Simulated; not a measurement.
## Ionisation potential and electron affinity of PtSe2/PtSe2 (1T bilayer)

Wanted: ionisation potential and electron affinity of PtSe2/PtSe2 (1T bilayer) from density functionals and G0W0.

Calculated with an electronic-structure code; density functionals and G0W0, plane waves, PAW, Coulomb interaction cut off across the vacuum.

**1. The structure**

The cell holds 6 atoms: 2 Pt and 4 Se. Cell: a = 3.710 Å, b = 3.710 Å, c = 40.900 Å, α = 90.0°, β = 90.0°, γ = 120.0°. It derives from Pt1Se2. Regions: layer 1 (PtSe2), 3 atoms (1 Pt and 2 Se); layer 2 (PtSe2), 3 atoms (1 Pt and 2 Se). Vacuum lies along c.

The structure was relaxed with PBE-D3(BJ). In the band run's own cell and settings the largest force is 0.09 eV/Å. The runs that relaxed it are not among those shown. Spin-orbit coupling is left out unless a step names it. The Coulomb interaction is cut off across the vacuum.

**2. PBE, 6×6×1 mesh**

The cheap functional maps the bands first; the places of the edges decide which points the dearer methods must see.

This step: DFT, PBE, plane waves, PAW; PAW set soft_1.

Contents of input.yaml:

```yaml
crystal:
  lattice:
    - [3.7100968626, 0.0, 0.0]
    - [-1.8550484313, 3.2130381335, 0.0]
    - [0.0, 0.0, 40.9]
  atoms:
    - { symbol: Pt, position: [0.0, 0.0, 0.4244018196] }
    - { symbol: Se, position: [0.3333333333, 0.6666666667, 0.4566401217] }
    - { symbol: Se, position: [0.6666666667, 0.3333333333, 0.3920649557] }
    - { symbol: Pt, position: [0.6666666667, 0.3333333333, 0.5755981804] }
    - { symbol: Se, position: [0.0, 0.0, 0.6079350443] }
    - { symbol: Se, position: [0.3333333333, 0.6666666667, 0.5433598783] }
  periodic: [true, true, false]
kpoints:
  mp_grid: { grid: [6, 6, 1] }
  band_path:
    path:
      - [0, 0, 0]
      - [0.5, 0, 0]
      - [0.3333333333333, 0.3333333333333, 0]
      - [0, 0, 0]
    npoints: 10
hamiltonian:
  xc: pbe
  pseudopotentials: { kind: paw, paw: { folder: soft_1 } }
scf:
  occupations: { method: fermi_dirac, width: 0.02 }
  n_extra_bands: 6
output:
  eigenvalues: true
  forces: true
  stress: true
  write_density: true
  write_potential: true
  elf: true
  volumetric_format: npy
```

Started as:

```console
$ dft run input.yaml --threads 3 --pin off --max-ram 92160MiB --backend cuda --events-out ev --progress --plain --runs-dir out --devices 1 --max-vram 13GiB
```

Numbers of over 12 decimals in the logs are rounded to 6 here.

Output:

```text
scf.n_extra_bands = 6 over 50 filled bands (N_el = 100.0): the run solves 56 bands
GPUs: using 1 of 1 available (devices: 1).
Engine: dft, x86_64-unknown-linux-gnu
Pseudopotentials: kind: paw
Pseudopotential: Pt, paw, valence charge 18, recommended cutoff 420 eV (normal), soft_1/Pt.paw
Pseudopotential: Se, paw, valence charge 16, recommended cutoff 420 eV (normal), soft_1/Se.paw
Functional definition: PBE
  parameter kappa = 0.804
  parameter beta = 0.066725
  exchange = pbe_x(kappa = kappa, mu = beta*pi^2/3)
  correlation = pbe_c(beta = beta)
device memory: the entry about to start is reckoned to put 6.0 GiB on a device that reports 68.7 GiB free (of which the cap on the GPU budget leaves the run 13.0 GiB)
GPU FFT provider: cuFFT
GPU libraries: cuBLAS 13.8.2, cuFFT 12.4.0, cuSOLVER 12.3.4
Crystal: 6 atoms, lattice volume = 487.556 Å³
Basis set: ecut = 420 eV, 9557 PW (Γ), exchange–correlation on 50×50×576 points (8 copies of the dense FFT grid, shifted against one another)
Bands: 56, of which v1, the nominal top of the filled ones, is band 50 counted from 1 (49 counted from 0)
Symmetry: 12 space group operations
Space group: P-3m1 (ITA 164), of the structure as read, at distance tolerance 7.9e-5 Å
k-points: 7 of 36
Non-local potential: Pt, projectors of the file, l = 0: 3, l = 1: 2, l = 2: 2, l = 3: 1
Non-local potential: Se, projectors of the file, l = 0: 2, l = 1: 2, l = 2: 3, l = 3: 1
PAW form: soft (Blöchl's): semilocal exchange-correlation on the pseudo side does not see the compensation charge
PAW one-centre angular grid: Pt, 590 points (default); XC on 64 Gauss nodes
PAW one-centre angular grid: Se, 590 points (default); XC on 64 Gauss nodes
Initial density: superposition of atomic densities (neutral atoms: chi_scale 0, normalization atom)
Initial wavefunctions: pseudopotential atomic-orbital guess
GPU buffer pool allocated for 180000 grid points (all kernels)
GPU transforms: local potential and band sums: pruned to the plane-wave sphere, on 25×25×288
Functional: x = pbe(κ = 0.804, μ = 0.219515), c = pbe(β = 0.066725)
SCF iter   1: F=—  HF=-46929.692144 eV  |F-HF|=—  |Δ(HF+E_count)|=         —  Δρ=4.07e-2  dr2=8.87e0  ethr=3.10e-3  ⟨swp⟩=12.1  Hψ=1965  notcnv=0
preconditioner: auto → Resta (q_TF=auto, 2.095 Å⁻¹)  ε∞=2.9  [insulator: Δε(μ)=1.467 eV  Ē_g=7.993 eV  σ=0.020 eV  W_gap=1.00  n_scr=80 (ndim 8)  ℏωp=11.2 eV  f_vac=0.701  D(μ)=0.00/eV (n_scr^D=0)  ε∞_Penn≈2.9  vacuum switching on, ρ_ref=4.6e-3 e/Å³]
SCF iter   2: F=—  HF=-46928.747959 eV  |F-HF|=—  |Δ(HF+E_count)|=   9.44e-1  Δρ=1.99e-2  dr2=3.57e0  ethr=3.10e-3  ⟨swp⟩=4.0  Hψ=1015  notcnv=0  defer=14
SCF iter   3: F=—  HF=-46928.114828 eV  |F-HF|=—  |Δ(HF+E_count)|=   6.33e-1  Δρ=9.04e-3  dr2=1.77e-1  ethr=3.10e-3  ⟨swp⟩=3.1  Hψ=718  notcnv=0  defer=11
SCF iter   4: F=—  HF=-46928.089630 eV  |F-HF|=—  |Δ(HF+E_count)|=   2.52e-2  Δρ=1.74e-3  dr2=1.17e-1  ethr=1.77e-4  ⟨swp⟩=3.9  Hψ=760  notcnv=0  defer=11
SCF iter   5: F=—  HF=-46928.081781 eV  |F-HF|=—  |Δ(HF+E_count)|=   7.85e-3  Δρ=7.87e-4  dr2=1.87e-2  ethr=1.17e-4  ⟨swp⟩=3.9  Hψ=603  notcnv=0  defer=11
SCF iter   6: F=—  HF=-46928.080777 eV  |F-HF|=—  |Δ(HF+E_count)|=   1.00e-3  Δρ=3.06e-4  dr2=5.46e-4  ethr=1.87e-5  ⟨swp⟩=3.1  Hψ=623  notcnv=0  defer=11
SCF iter   7: F=—  HF=-46928.080772 eV  |F-HF|=—  |Δ(HF+E_count)|=   5.65e-6  Δρ=1.04e-4  dr2=3.77e-4  ethr=5.46e-7  ⟨swp⟩=3.7  Hψ=760  notcnv=0  defer=12
SCF iter   8: F=—  HF=-46928.080915 eV  |F-HF|=—  |Δ(HF+E_count)|=   1.43e-4  Δρ=3.59e-5  dr2=3.74e-5  ethr=3.77e-7  ⟨swp⟩=2.6  Hψ=534  notcnv=0  defer=12
SCF iter   9: F=—  HF=-46928.081286 eV  |F-HF|=—  |Δ(HF+E_count)|=   3.71e-4  Δρ=9.37e-6  dr2=1.09e-6  ethr=3.74e-8  ⟨swp⟩=2.7  Hψ=556  notcnv=0  defer=12
SCF iter  10: F=—  HF=-46928.081286 eV  |F-HF|=—  |Δ(HF+E_count)|=   1.83e-7  Δρ=2.54e-6  dr2=2.19e-7  ethr=1.09e-9  ⟨swp⟩=3.4  Hψ=844  notcnv=0  defer=12
SCF iter  11: F=-46928.081286 eV  HF=-46928.081286 eV  |F-HF|=3.99e-9  |Δ(HF+E_count)|=   4.18e-8  Δρ=9.18e-7  dr2=1.32e-8  ethr=1.00e-10  ⟨swp⟩=25.4  Hψ=3966  notcnv=0
SCF 1 converged in 11 iterations: F = -46928.081286 eV  dr2 = 1.32e-8
[...]
device memory: the entry about to start is reckoned to put 4.3 GiB on a device that reports 47.4 GiB free (of which the cap on the GPU budget leaves the run 13.0 GiB)
NSCF: frozen V_eff on 31 k-points
SCF converged after 11 iterations
Free energy (F): -46928.081286 eV
Harris-Foulkes:  -46928.081286 eV  (|F-HF|=3.99e-9)
Internal energy: -46928.081286 eV  (E = F + TS)
E sigma→0 (E₀):  -46928.081286 eV
Fermi energy:    -4.735013 eV
--- Per-component energies (eV) ---
  E_band       = -3696.296565
  E_kinetic    = 1633.508211
  E_local      = -504994.099194  (includes V_loc(G=0)·N_el)
  E_nonlocal   = -1008.936011
  E_hartree    = 251483.414405
  E_xc         = -804.567080
  E_vxc        = -903.575836  (∫ρ·V_xc dr)
  E_paw        = -27488.907228  (= ΣΔE_a)
  E_vpaw       = -1389.986215  (= ΣTr[D̂ρ^β])
  E_aug_tail   = 0.000773  (compensation charges beyond the density's cutoff)
  E_ewald      = 234251.504839
  E_smearing   = -0.000000  (= −TS)
  E_closure    = -0.000000  (closes the sum)
  Σ components = -46928.081286   (vs F -46928.081286, Δ=0.00e0)
--- Forces (eV/Å), atoms counted from 1 ---
  atom   1  Pt    -0.00000000    -0.00000000    -0.06279539
  atom   2  Se    -0.00000000    -0.00000000    -0.01832503
  atom   3  Se    -0.00000000     0.00000000    -0.09025635
  atom   4  Pt     0.00000000     0.00000000     0.06279539
  atom   5  Se     0.00000000    -0.00000000     0.09025635
  atom   6  Se     0.00000000     0.00000000     0.01832503
  max |Σ_I F_I| component: 2.31e-18 eV/Å
--- 2D stress c σ (N/m, compression-positive) ---
        2.866284       0.000000       0.000000
        0.000000       2.866284       0.000000
        0.000000       0.000000       0.000000
  P = ½ c Tr σ = 2.8663 N/m
--- Band table (eV; the first three rows and the last of 7) ---
  k-point 0: bands = [... 46 lower, -5.7246, -5.7246, -5.6523, -5.6523, -2.7716, -2.7716, -2.6579, -2.6579, ... 2 higher]
  k-point 1: bands = [... 46 lower, -5.8766, -5.7882, -5.7206, -5.3324, -4.1346, -3.9059, -3.0936, -2.9770, ... 2 higher]
  k-point 2: bands = [... 46 lower, -6.5458, -6.4918, -6.4704, -6.0693, -4.0880, -3.5744, -3.1567, -3.0186, ... 2 higher]
  k-point 6: bands = [... 46 lower, -6.8707, -6.6563, -6.6563, -6.4395, -4.0799, -3.9106, -3.9106, -3.6650, ... 2 higher]
```

Run time: 15 s. Hardware: 1 × NVIDIA H100 80GB HBM3 (shared by 6 runs) with 3 threads of AMD EPYC 7R13 (Zen 3), shared host; peak memory 1.1 GiB; 11 s of CPU time.

This step gave:

- filled bands: 50
- gap: 0.8369 eV
- valence top at: k = (0.100, 0.100, 0.000)
- conduction bottom at: k = (0.250, 0.000, 0.000)
- least direct gap: 1.022 eV
- cell height: 40.9 Å
- thickness between outer atoms: 8.829 Å
- ionisation potential (top face): 5.304 eV
- electron affinity (top face): 4.467 eV

The gap is indirect, with the least direct gap 0.19 eV higher.

Planar mean of the electrostatic potential energy against height above the sheet's middle:

```
height above the sheet's middle (Å)  planar mean of the electrostatic potential energy (eV)
                                 -9                                                 -1.5e-4
                                 -8                                                -0.00180
                                 -7                                                 -0.0262
                                 -6                                                  -0.432
                                 -5                                                   -6.16
                                 -4                                                   -10.1
                                 -3                                                   -17.5
                                 -2                                                   -8.45
                                 -1                                                   -4.58
                                  0                                                  -0.574
                                  1                                                   -4.58
                                  2                                                   -8.45
                                  3                                                   -17.5
                                  4                                                   -10.1
                                  5                                                   -6.16
                                  6                                                  -0.432
                                  7                                                 -0.0262
                                  8                                                -0.00180
                                  9                                                 -1.5e-4
```

**3. HSE06, 6×6×1 mesh**

The screened hybrid is the usual rung above semilocal functionals: a quarter of exact exchange, cut off beyond a few ångström.

This step: DFT, HSE06, plane waves, PAW; PAW set soft_1.

input.yaml, as its differences from that of step 2:

```diff
@@ -17,12 +17,14 @@
     path:
-      - [0, 0, 0]
-      - [0.5, 0, 0]
-      - [0.3333333333333, 0.3333333333333, 0]
-      - [0, 0, 0]
-    npoints: 10
+      - [0.0, 0.0, 0.0]
+      - [0.5, 0.0, 0.0]
+      - [0.3333333333, 0.3333333333, 0.0]
+      - [0.1, 0.1, 0.0]
+      - [0.25, 0.0, 0.0]
+      - [0.2, 0.0, 0.0]
+    npoints: 1
 hamiltonian:
-  xc: pbe
+  xc: hse06
   pseudopotentials: { kind: paw, paw: { folder: soft_1 } }
 scf:
-  occupations: { method: fermi_dirac, width: 0.02 }
+  occupations: { method: fixed }
   n_extra_bands: 6
@@ -30,7 +32 @@
   eigenvalues: true
-  forces: true
-  stress: true
-  write_density: true
-  write_potential: true
-  elf: true
-  volumetric_format: npy
```

Output:

```text
[...]
GPUs: using 1 of 1 available (devices: 1).
[...]
davidson cushion auto → on  (no smearing: the cushion is to keep the highest requested band from converging to the state above it; pin scf.eigensolver.cushion to override)
[...]
GPU FFT provider: cuFFT
GPU libraries: cuBLAS 13.8.2, cuFFT 12.4.0, cuSOLVER 12.3.4
Crystal: 6 atoms, lattice volume = 487.556 Å³
Basis set: ecut = 420 eV, 9557 PW (Γ)
Bands: 56, of which v1, the nominal top of the filled ones, is band 50 counted from 1 (49 counted from 0)
[... 1 set-up line left out ...]
[...]
k-points: 7 of 36
[...]
GPU buffer pool allocated for 180000 grid points (all kernels)
[...]
iter 1 solved again at ethr=8.82e-3 eV; its pass at ethr=1.00e-1 eV (dr2=8.82e0 eV) is discarded
[...]
NSCF: frozen V_eff on 6 k-points
hybrid SCF converged: 2 outer / 13 inner (+7 warm-up), last move |dexx| = 7.07e-6 eV, tail = 3.16e-7 eV
Stability not checked: this state was not tested for a lower state beside it, because the functional holds exact exchange (a hybrid, or Hartree-Fock), whose exchange loop this test does not read (fock_operator; see scf.lower_state_search)
Free energy (F): -46938.382639 eV
Frozen-core exchange: fock
[...]
Internal energy: -46938.382639 eV  (E = F + TS)
E sigma→0 (E₀):  -46938.382639 eV
Fermi energy:    -5.807471 eV
[...]
--- Band table (eV; the first three rows and the last of 7) ---
  k-point 0: bands = [... 46 lower, -6.1850, -6.1850, -6.1072, -6.1072, -2.5874, -2.5874, -2.4632, -2.4632, ... 2 higher]
  k-point 1: bands = [... 46 lower, -6.5304, -6.3461, -6.2722, -5.8075, -4.0520, -3.7947, -2.9026, -2.7747, ... 2 higher]
  k-point 2: bands = [... 46 lower, -7.2584, -7.1966, -7.1404, -6.6915, -3.9669, -3.4328, -2.9544, -2.8013, ... 2 higher]
  k-point 6: bands = [... 46 lower, -7.8742, -7.6084, -7.6084, -7.3238, -3.9198, -3.7481, -3.7481, -3.4881, ... 2 higher]
  the weakly bound empty levels are not read free of the cell's end (exact_exchange)
```

It took 57 s on 1 × NVIDIA H100 80GB HBM3 (shared by 6 runs) with 3 threads; peak memory 2.1 GiB.

Numbers from this step:

| Property | Result |
| --- | --- |
| gap | 1.402 eV |
| valence top at | k = (0.100, 0.100, 0.000) |
| conduction bottom at | k = (0.250, 0.000, 0.000) |
| least direct gap | 1.579 eV |
| cell height | 40.9 Å |
| thickness between outer atoms | 8.829 Å |
| ionisation potential (top face) | 5.783 eV |
| electron affinity (top face) | 4.380 eV |
| exact-exchange fraction | 0.25 |

The gap stands +0.57 eV against PBE.

**4. G0W0@PBE, 373 bands, 6×6×1 mesh**

Now the one-shot GW correction: screening in the RPA, then the self-energy of the levels asked for. This step takes PAW set soft_1 files.

This step: G0W0 on PBE, plane waves, PAW; PAW set soft_1.

input.yaml, as its differences from that of step 3:

```diff
@@ -15,13 +15,4 @@
   mp_grid: { grid: [6, 6, 1] }
-  band_path:
-    path:
-      - [0.0, 0.0, 0.0]
-      - [0.5, 0.0, 0.0]
-      - [0.3333333333, 0.3333333333, 0.0]
-      - [0.1, 0.1, 0.0]
-      - [0.25, 0.0, 0.0]
-      - [0.2, 0.0, 0.0]
-    npoints: 1
 hamiltonian:
-  xc: hse06
+  xc: pbe
   pseudopotentials: { kind: paw, paw: { folder: soft_1 } }
@@ -29,4 +20,7 @@
   occupations: { method: fixed }
-  n_extra_bands: 6
-output:
-  eigenvalues: true
+gw:
+  n_empty_bands: 323
+  ecut_chi: 44
+  qp_bands: [v2, c2]
+  qp_kpoints: band_edges
+  screening: { model: contour_deformation }
```

Output:

```text
GPUs: using 1 of 1 available (devices: 1).
[...]
GPU FFT provider: cuFFT
GPU libraries: cuBLAS 13.8.2, cuFFT 12.4.0, cuSOLVER 12.3.4
Crystal: 6 atoms, lattice volume = 487.556 Å³
Basis set: ecut = 420 eV, 9557 PW (Γ)
Bands: 60, of which v1, the nominal top of the filled ones, is band 50 counted from 1 (49 counted from 0)
[... 1 set-up line left out ...]
[...]
k-points: 7 of 36
[...]
1    52     -3.9058   -16.2163    -2.4425   -19.3060  0.7224    -3.2373    -3.2586  root
[...]
6    49     -6.6561   -25.2111     3.7160   -21.4452  0.6907    -6.7062    -6.7061  root
     6    50     -6.4394   -24.9034     3.4281   -21.4719  0.6994    -6.4428    -6.4428  root
     6    51     -4.0798   -16.3367    -2.6620   -19.6632  0.7194    -3.3946    -3.4153  root
     6    52     -3.9105   -15.7819    -2.7501   -19.1786  0.7163    -3.2427    -3.2639  root
[key lines of the parts left out:]
SCF converged after 11 iterations
Free energy (F): -46928.081269 eV
Fermi energy:    -5.332252 eV
```

Run time: 38 s. Hardware: 1 × NVIDIA H100 80GB HBM3 (shared by 6 runs) with 3 threads; peak memory 1.8 GiB; 60 s of CPU time.

Numbers from this step:

```
bands summed                                 : 373
plane waves in the screening matrix          : 285
G0W0 gap on the mesh                         : 1.772 eV
k of the valence top                         : 0, 0.1667, 0
k of the conduction bottom                   : 0, 0.1667, 0
starting gap on the mesh                     : 1.198 eV
least direct G0W0 gap on the computed points : 1.772 eV
```

The gap on the mesh goes from 1.20 eV to 1.77 eV, a correction of +0.57 eV. Between the two edge states, bare exchange in place of the xc potential would open the gap by 4.60 eV, and correlation takes back 4.02 eV. The start differs from the 0.84 eV found before because this mesh misses an edge.

**5. G0W0@PBE, 842 bands, 6×6×1 mesh**

Another rung: the empty bands reach about as high as the screening cutoff, so the two stay in balance.

input.yaml, as its differences from that of step 4:

```diff
@@ -20,5 +20,6 @@
   occupations: { method: fixed }
+  convergence: { dr2_threshold: 1.0e-10 }
 gw:
-  n_empty_bands: 323
-  ecut_chi: 44
+  n_empty_bands: 792
+  ecut_chi: 80.0
   qp_bands: [v2, c2]
```

Output:

```text
GPUs: using 1 of 1 available (devices: 1).
[...]
GPU FFT provider: cuFFT
GPU libraries: cuBLAS 13.8.2, cuFFT 12.4.0, cuSOLVER 12.3.4
Crystal: 6 atoms, lattice volume = 487.556 Å³
Basis set: ecut = 420 eV, 9557 PW (Γ)
Bands: 60, of which v1, the nominal top of the filled ones, is band 50 counted from 1 (49 counted from 0)
[... 1 set-up line left out ...]
[...]
k-points: 7 of 36
[...]
1    52     -3.9058   -16.2163    -2.6889   -19.3060  0.7180    -3.4981    -3.5050  root
[...]
6    49     -6.6561   -25.2111     3.4707   -21.4452  0.6862    -6.9561    -6.9513  root
     6    50     -6.4393   -24.9034     3.1694   -21.4719  0.6945    -6.7046    -6.7014  root
     6    51     -4.0798   -16.3367    -2.9059   -19.6632  0.7150    -3.6520    -3.6593  root
     6    52     -3.9105   -15.7819    -2.9969   -19.1786  0.7118    -3.5038    -3.5108  root
[key lines of the parts left out:]
SCF converged after 14 iterations
Free energy (F): -46928.081269 eV
Fermi energy:    -5.332223 eV
```

Elapsed: 94 s, on 1 × NVIDIA H100 80GB HBM3 (shared by 6 runs) with 3 threads; peak memory 3.1 GiB.

This step gave:

```yaml
bands_summed: 842
plane_waves_in_the_screening_matrix: 809
g0w0_gap_on_the_mesh: 1.836 eV
k_of_the_valence_top: 0, 0.1667, 0
k_of_the_conduction_bottom: 0, 0.1667, 0
starting_gap_on_the_mesh: 1.198 eV
least_direct_g0w0_gap_on_the_computed_points: 1.836 eV
```

Against the run with 6×6×1 mesh, 323 empty bands, screening to 44 eV, PAW set soft_1 files, the gap moves by +0.06 eV.

**6. Edges on one scale**

Energies in eV below the vacuum level of the top face. Times are wall times on 1 × NVIDIA H100 80GB HBM3 (shared by 6 runs) with 3 threads of AMD EPYC 7R13 (Zen 3), shared host, good to a factor of about two.

```
              level   mesh  ionisation potential  electron affinity  difference  time
                PBE  6×6×1                  5.30               4.47        0.84  15 s
              HSE06  6×6×1                  5.78               4.38        1.40  57 s
G0W0@PBE, 373 bands  6×6×1                  5.30               3.53        1.77  38 s
G0W0@PBE, 842 bands  6×6×1                  5.61               3.77        1.84  94 s
```

**7. What came out**

```
PBE                                           : IP 5.30 eV, EA 4.47 eV
HSE06                                         : IP 5.78 eV, EA 4.38 eV
G0W0@PBE, 842 bands (short of the band limit) : IP 5.61 eV, EA 3.77 eV
estimated G0W0 limit                          : IP 5.85 eV, EA 3.96 eV
known limits                                  : not at the basis limit; coarse mesh for a sheet; no spin polarisation; d states lean on the start; no spin-orbit coupling
```

In words: From 373 to 842 bands the ionisation potential grows by +0.31 eV while the gap changes by +0.06 eV. A line in one over the bands estimates limits of 5.85 eV and 3.96 eV. The 6×6×1 mesh misses a band edge: over a band path and the mesh of a run apart the PBE gap is 0.84 eV, so the G0W0 gap over the zone may lie about 0.36 eV below its value on the mesh. Absolute G0W0 levels, the valence edge above all, usually converge more slowly with bands than the gap, and all values hold for this one mesh. The mesh in the plane is coarse for a sheet; gap and any exciton binding can still move on denser ones. The runs have no spin polarisation. For a closed low-spin shell that is the natural state; where a d or f shell is open it is a constraint, and the gap is then not the crystal's own. With d states at the gap, one-shot GW leans hard on its start. The many-body steps are scalar-relativistic: spin-orbit coupling is not in them.

[Paths, hosts, dates, memory and timing lines, banners, echoed tables and standing remarks are left out of the program output.]

[Logs are printed without paths, hosts, clocks, repeated set-up lines and the standing remarks that a program may print on its own settings, such as how far it seeks lower states.]

[Runs of the session that timed out or met a known fault of the program may be left out.]

[Cells called generated may have been cut or substituted from an entry of the Crystallography Open Database or the Materials Project.]

[Hosts, paths, dates, database ids (printed as entryN), source tags and the programs' standing remarks are cut or masked in the printed files.]
